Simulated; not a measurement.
**What do other settings change for twisted graphene double bilayer, 21.79° (56 atoms)?**

The cell holds 56 atoms: 56 C. Cell: a = 6.508 Å, b = 6.509 Å, c = 24.080 Å, α = 90.0°, β = 90.0°, γ = 120.0°. It derives from C (graphene). Graphene (a = 2.46 Å) under graphene (a = 2.46 Å), double bilayer, commensurate cell of 7 unit cells a layer, twist 21.79 deg; facing planes 3.44, 3.32, 3.32 Å apart as built; 14 Å of vacuum; minimised with a classical potential. Regions: layer 1, 14 atoms (14 C); layer 2, 14 atoms (14 C); layer 3, 14 atoms (14 C); layer 4, 14 atoms (14 C). Vacuum lies along c.

Geometry: as built.

Reference run: Kohn-Sham DFT, PBE+D3(BJ), PAW (set soft_2), plane waves, cutoff 420 eV, k-mesh 3×3×1, gaussian smearing of 0.025 eV.

| Item | Value |
| --- | --- |
| r.m.s. force component | 0.02493 eV/Å |
| SCF cycles | 11 |
| time | 22 s on 4 threads of Arm Neoverse V2, shared host |

Q: Estimate how much each variant changes the results, and its time and memory.
- isolated slab (cell lengthened by the program)
- functional PBEsol+D3(BJ)
- functional BLYP+D3(BJ)
- k-mesh 4×4×1
- scf.initial_density.chi_scale = 0.3, scf.occupations.method = "methfessel_paxton" and scf.occupations.width = 0.005

Each row is set against the plane-wave reference (Kohn-Sham DFT, PBE+D3(BJ), PAW (set soft_2), plane waves; r.m.s. force component 0.0249 eV/Å). Energies are set beside the reference only for runs with its functional, potentials and electron count. Times are for 4 threads of Arm Neoverse V2, shared host. The reference's time includes ELF and grids, which some other runs skip.

```csv
run,"Δ force, r.m.s. (meV/Å)",Δ energy (meV/atom),cycles,time,host memory (GiB)
reference,-,-,11,22 s,2.0
isolated slab (cell lengthened by the program),0.05,0.177,12,49 s,3.4
functional PBEsol+D3(BJ),4.61,-,12,20 s,2.0
functional BLYP+D3(BJ),9.35,-,13,22 s,2.0
k-mesh 4×4×1,14.0,-10.5,8,33 s,2.3
"scf.initial_density.chi_scale = 0.3, scf.occupations.method = "methfessel_paxton" and scf.occupations.width = 0.005",0.035,0.201,40,34 s,2.0
```

Among the changes of functional, dispersion, potentials or spin set against this reference, functional BLYP+D3(BJ) moves the forces most, by 9.3 meV/Å r.m.s. Among numerical settings the force difference runs from 0.035 meV/Å (scf.initial_density.chi_scale = 0.3, scf.occupations.method = "methfessel_paxton" and scf.occupations.width = 0.005) to 14 meV/Å (k-mesh 4×4×1). The cell is under 6 Å thick along two periodic directions, so every atom has periodic images of itself close by, which move with it and show among its neighbours and in g(r).

[Logs are printed without paths, hosts, clocks, repeated set-up lines and the standing remarks that a program may print on its own settings, such as how far it seeks lower states.]

[Hosts, paths, dates, database ids (printed as entryN), source tags and the programs' standing remarks are cut or masked in the printed files.]
